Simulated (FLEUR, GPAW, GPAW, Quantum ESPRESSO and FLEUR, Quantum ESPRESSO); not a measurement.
## Do GPAW, Quantum ESPRESSO and FLEUR agree on the magnetism of MnGaAs2 (GaAs8x111 Mn2 nn)?

Aim: run the same typed orders of MnGaAs2 (GaAs8x111 Mn2 nn) in GPAW, Quantum ESPRESSO and FLEUR, with one cell, functional, mesh and smearing, and see how far moments and energies hang on the program.

Calculated with GPAW, Quantum ESPRESSO and FLEUR; PBE with U = 4 eV on Mn, collinear spins, no spin–orbit coupling, Fermi–Dirac smearing of 0.05 eV.

## (1) Set-up

It takes space group P-4m2 (No. 115, tetragonal). Conventional cell: a = 3.997 Å, b = 3.997 Å, c = 5.653 Å, α = 90.00°, β = 90.00°, γ = 90.00°. Nearest to Mn lie 4 As at 2.45 Å. Nearest to As lie 2 Mn at 2.45 Å and 2 Ga at 2.45 Å. Nearest to Ga lie 4 As at 2.45 Å. substitutional dopants on the host's lattice, its constants typed without a cited source, atoms not relaxed. Farther neighbours are not listed.

Structure file:

```cif
data_structure
_symmetry_space_group_name_H-M 'P-4m2'
_symmetry_Int_Tables_number 115
_cell_length_a 3.9973
_cell_length_b 3.9973
_cell_length_c 5.6530
_cell_angle_alpha 90.000
_cell_angle_beta 90.000
_cell_angle_gamma 90.000
_cell_volume 90.32
loop_
_atom_site_label
_atom_site_type_symbol
_atom_site_symmetry_multiplicity
_atom_site_Wyckoff_symbol
_atom_site_fract_x
_atom_site_fract_y
_atom_site_fract_z
_atom_site_occupancy
Mn1 Mn 1 a 0.00000 0.00000 0.00000 1
As1 As 2 g 0.00000 0.50000 0.75000 1
Ga1 Ga 1 c 0.50000 0.50000 0.50000 1
```

The cell is a made-up one and need not be a known phase.

## (2) GPAW (plane waves, PAW)

Plane waves with the program's own PAW setups, which fix its choice of frozen core and projectors.

order1.py reads:

```python
import json
import numpy as np
from ase import Atoms
from ase.parallel import paropen, parprint
from gpaw import GPAW

atoms = Atoms(['Mn', 'As', 'Mn', 'As', 'Ga', 'As', 'Ga', 'As'],
    cell=[[5.653, 0.0, 0.0],
         [0.0, 5.653, 0.0],
         [0.0, 0.0, 5.653]],
    scaled_positions=[[0.0, 0.0, 0.0],
         [0.25, 0.25, 0.25],
         [0.0, 0.5, 0.5],
         [0.25, 0.75, 0.75],
         [0.5, 0.0, 0.5],
         [0.75, 0.25, 0.75],
         [0.5, 0.5, 0.0],
         [0.75, 0.75, 0.25]],
    pbc=True,
    magmoms=[4.5, 0.0, 4.5, 0.0, 0.0, 0.0, 0.0, 0.0])
atoms.calc = GPAW(mode={'name': 'pw', 'ecut': 450},
    xc='PBE',
    kpts={'size': (5, 5, 5), 'gamma': True},
    occupations={'name': 'fermi-dirac', 'width': 0.05},
    convergence={'density': 1e-05, 'energy': 1e-05},
    maxiter=200,
    mixer={'name': 'pulay', 'beta': 0.05, 'nmaxold': 6, 'weight': 50},
    setups={'Mn': ':d,4.0'},
    symmetry={'tolerance': 1e-4},
    txt='order1.txt')
e = atoms.get_potential_energy(force_consistent=True)
res = {'free_energy': e, 'energy_sigma0': atoms.get_potential_energy(), 'fermi_energy': atoms.calc.get_fermi_level()}
res['moments'] = atoms.get_magnetic_moments().tolist()
res['total'] = atoms.get_magnetic_moment()
parprint('site moments (muB):', np.round(res['moments'], 3))
parprint(f"total moment: {res['total']:.3f} muB")
parprint(f'free energy: {e:.6f} eV')
atoms.calc.write('order1.gpw')
with paropen('results.json', 'w') as f:
    json.dump(res, f)
```

Run with:

```bash
$ OMP_NUM_THREADS=1 mpirun -n 4 gpaw python order1.py > order1.log
```

Numbers of over 12 decimals in the logs are rounded to 6 here.

The program printed:

```text
site moments (muB): [ 4.183 -0.155  4.183 -0.155  0.034 -0.155  0.034 -0.155]
total moment: 8.000 muB
free energy: -41.694816 eV

--- order1.txt ---
Input parameters:
  mode=PW(ecut=450),
  convergence={'density': 1e-05, 'energy': 1e-05},
  kpts=MonkhorstPack(size=(5, 5, 5), gamma=True),
  maxiter=200,
  mixer=Pulay(name='pulay', nmaxold=6, beta=0.05, weight=50, sigma=0.015, g_ss=None),
  occupations=Occupations(name='fermi-dirac', width=0.05),
  setups={'Mn': ':d,4.0'},
  symmetry=Symmetry(tolerance=0.0001),
  xc=XC(name='PBE')

Diagonalizing LCAO Hamiltonian
Converting LCAO to pw mode
    .-------------.
   /|             |
  / |  As         |
 *  |             |
 |  |       As    |
 |Mn|             |
 |  |   Ga    As  |
 |  .-------------.
 | / As          /
 |/      Ga     /
 Mn------------*

Atoms  # Å, Bohr magnetons
|   | symbol |        x |        y |        z |    initial magnetic moments |
|---|--------|----------|----------|----------|-----------------------------|
| 0 |     Mn | 0.000000 | 0.000000 | 0.000000 | ( 0.0000,  0.0000,  4.5000) |
| 1 |     As | 1.413250 | 1.413250 | 1.413250 | ( 0.0000,  0.0000,  0.0000) |
| 2 |     Mn | 0.000000 | 2.826500 | 2.826500 | ( 0.0000,  0.0000,  4.5000) |
| 3 |     As | 1.413250 | 4.239750 | 4.239750 | ( 0.0000,  0.0000,  0.0000) |
| 4 |     Ga | 2.826500 | 0.000000 | 2.826500 | ( 0.0000,  0.0000,  0.0000) |
| 5 |     As | 4.239750 | 1.413250 | 4.239750 | ( 0.0000,  0.0000,  0.0000) |
| 6 |     Ga | 2.826500 | 2.826500 | 0.000000 | ( 0.0000,  0.0000,  0.0000) |
| 7 |     As | 4.239750 | 4.239750 | 1.413250 | ( 0.0000,  0.0000,  0.0000) |

[...]
Energy contributions:
  Kinetic:         122.206783
  Coulomb:        -106.854730
  Zero:              0.224920
  External:          0.000000
  Xc:              -57.259652
  Entropy:          -0.012137
  Spinorbit:         0.000000
  ----------------------------
  Free energy:     -41.694816
  Extrapolated:    -41.688747

dipole moment: (-25.190806, -27.034648, -27.034648)  # |e|*Ang

Total magnetic moment: (0.000000, 0.000000, 8.000063)

Local magnetic moments
|        x |        y |         z |
|----------|----------|-----------|
| 0.000000 | 0.000000 |  4.183137 |  # Mn   0
| 0.000000 | 0.000000 | -0.155347 |  # As   1
| 0.000000 | 0.000000 |  4.183137 |  # Mn   2
| 0.000000 | 0.000000 | -0.155347 |  # As   3
| 0.000000 | 0.000000 |  0.033988 |  # Ga   4
| 0.000000 | 0.000000 | -0.155347 |  # As   5
| 0.000000 | 0.000000 |  0.033988 |  # Ga   6
| 0.000000 | 0.000000 | -0.155347 |  # As   7

Fermi level: 4.542
Eigenvalues  # (at kpt = [0.000, 0.000, 0.000])
| band index |      eig [eV] | occ [0-1] |      eig [eV] | occ [0-1] |
|------------|---------------|-----------|---------------|-----------|
|          0 |       -76.751 |     1.000 |       -72.073 |     1.000 |
|        ... |               |           |               |           |
|         20 |         0.004 |     1.000 |         3.098 |     1.000 |
|         21 |         0.117 |     1.000 |         3.775 |     1.000 |
|         22 |         0.117 |     1.000 |         3.964 |     1.000 |
|         23 |         0.322 |     1.000 |         3.964 |     1.000 |
[...]
|         32 |         6.159 |     0.000 |         7.875 |     0.000 |
|         33 |         6.159 |     0.000 |         9.227 |     0.000 |
|         34 |         6.290 |     0.000 |         9.227 |     0.000 |
|        ... |               |           |               |           |
|         42 |         9.998 |     0.000 |        10.984 |     0.000 |

No gap
No difference between direct/indirect transitions

[key lines of the parts left out:]
Converged in 25 steps
```

Spin moment in the augmentation sphere by atom:

```csv
atom,spin moment in the augmentation sphere (μB)
Mn1,4.18
As2,-0.16
Mn3,4.18
As4,-0.16
Ga5,0.03
As6,-0.16
Ga7,0.03
As8,-0.16
```

The run ends ferromagnetic, with a net moment of 8.00 μB a cell.

## (3) Quantum ESPRESSO (plane waves, pseudopotentials)

Plane waves with published pseudopotentials, named in the input.

pw.in reads:

```
&CONTROL
  calculation = 'scf'
  prefix = 'pwscf'
  outdir = './tmp'
  pseudo_dir = './pseudo'
  disk_io = 'nowf'
/
&SYSTEM
  ibrav = 0
  celldm(1) = 8
  nat = 8
  ntyp = 3
  ecutwfc = 40
  ecutrho = 280
  nbnd = 61
  occupations = 'smearing'
  smearing = 'fd'
  degauss = 0.00367493
  nspin = 2
  starting_magnetization(1) = 0.3
  starting_magnetization(2) = 0
  starting_magnetization(3) = 0
/
&ELECTRONS
  conv_thr = 1.6d-08
  electron_maxstep = 150
  mixing_beta = 0.3
/
ATOMIC_SPECIES
Mn     54.9380 mn_pbe_v1.5.uspp.F.UPF
As     74.9216 as_pbe_v1.uspp.F.UPF
Ga     69.7230 ga_pbe_v1.4.uspp.F.UPF
CELL_PARAMETERS alat
   1.3353277228137    0.0000000000000    0.0000000000000
   0.0000000000000    1.3353277228137    0.0000000000000
   0.0000000000000    0.0000000000000    1.3353277228137
ATOMIC_POSITIONS crystal
Mn      0.0000000000    0.0000000000    0.0000000000
As      0.2500000000    0.2500000000    0.2500000000
Mn      0.0000000000    0.5000000000    0.5000000000
As      0.2500000000    0.7500000000    0.7500000000
Ga      0.5000000000    0.0000000000    0.5000000000
As      0.7500000000    0.2500000000    0.7500000000
Ga      0.5000000000    0.5000000000    0.0000000000
As      0.7500000000    0.7500000000    0.2500000000
K_POINTS automatic
5 5 5 0 0 0
HUBBARD {ortho-atomic}
U Mn-3d 4.0000
```

Run with:

```bash
$ OMP_NUM_THREADS=1 mpirun -n 4 pw.x -nk 4 -in pw.in > pw.out
```

The program printed:

```text
Program PWSCF v.7.5 starts
     [... lines left out ...]
     number of atoms/cell      =            8
     [... lines left out ...]
     number of electrons       =        88.00
     number of Kohn-Sham states=           61
     kinetic-energy cutoff     =      40.0000  Ry
     charge density cutoff     =     280.0000  Ry
     scf convergence threshold =      1.6E-08
     [... lines left out ...]
      8 Sym. Ops. (no inversion) found
     [... lines left out ...]
     number of k points=    18  Fermi-Dirac smearing, width (Ry)=  0.0037
     [... lines left out ...]
     iteration # 14     ecut=    40.00 Ry     beta= 0.30
     [... lines left out ...]
     Magnetic moment per site  (integrated on atomic sphere of radius R)
     atom   1 (R=0.239)  charge= 13.0248  magn=  4.0653
     atom   2 (R=0.239)  charge=  2.7450  magn= -0.1700
     atom   3 (R=0.239)  charge= 13.0248  magn=  4.0653
     atom   4 (R=0.239)  charge=  2.7450  magn= -0.1700
     atom   5 (R=0.239)  charge= 17.0415  magn=  0.0265
     atom   6 (R=0.239)  charge=  2.7450  magn= -0.1700
     atom   7 (R=0.239)  charge= 17.0415  magn=  0.0265
     atom   8 (R=0.239)  charge=  2.7450  magn= -0.1700
     [... lines left out ...]
     Tr[ns(  1)] (up, down, total) =   4.86232  0.45597  5.31829
     [... lines left out ...]
     Tr[ns(  3)] (up, down, total) =   4.86232  0.45598  5.31830
     [... lines left out ...]
     the Fermi energy is     6.9681 ev
!    total energy              =   -1414.01496361 Ry
     estimated scf accuracy    <          2.1E-09 Ry
     smearing contrib. (-TS)   =      -0.00088115 Ry
     [... lines left out ...]
     total magnetization       =     8.00 Bohr mag/cell
     absolute magnetization    =    10.11 Bohr mag/cell
     convergence has been achieved in  14 iterations
   JOB DONE.
```

The job ended after 2.8 min (4 MPI ranks of Intel Xeon at 2.70GHz, shared host; peak memory 1 GiB; 11 min of CPU time).

Spin moment in the atom's sphere by atom:

```csv
atom,spin moment in the atom's sphere (μB)
Mn1,4.07
As2,-0.17
Mn3,4.07
As4,-0.17
Ga5,0.03
As6,-0.17
Ga7,0.03
As8,-0.17
```

The run ends ferromagnetic, with a net moment of 8 μB a cell, as in GPAW.

[end of part 1 of 2]

[Logs and program files are shortened in this print: banners, set-up blocks, solver, clock and traceback lines can be left out without a mark of their own.]

[Logs are printed without paths, hosts, clocks, repeated set-up lines and the standing remarks that a program may print on its own settings, such as how far it seeks lower states.]

[Hosts, paths, dates, database ids (printed as entryN), source tags and the programs' standing remarks are cut or masked in the printed files.]

[Where a cell is said to come from a database of computed structures, the database is the Materials Project.]
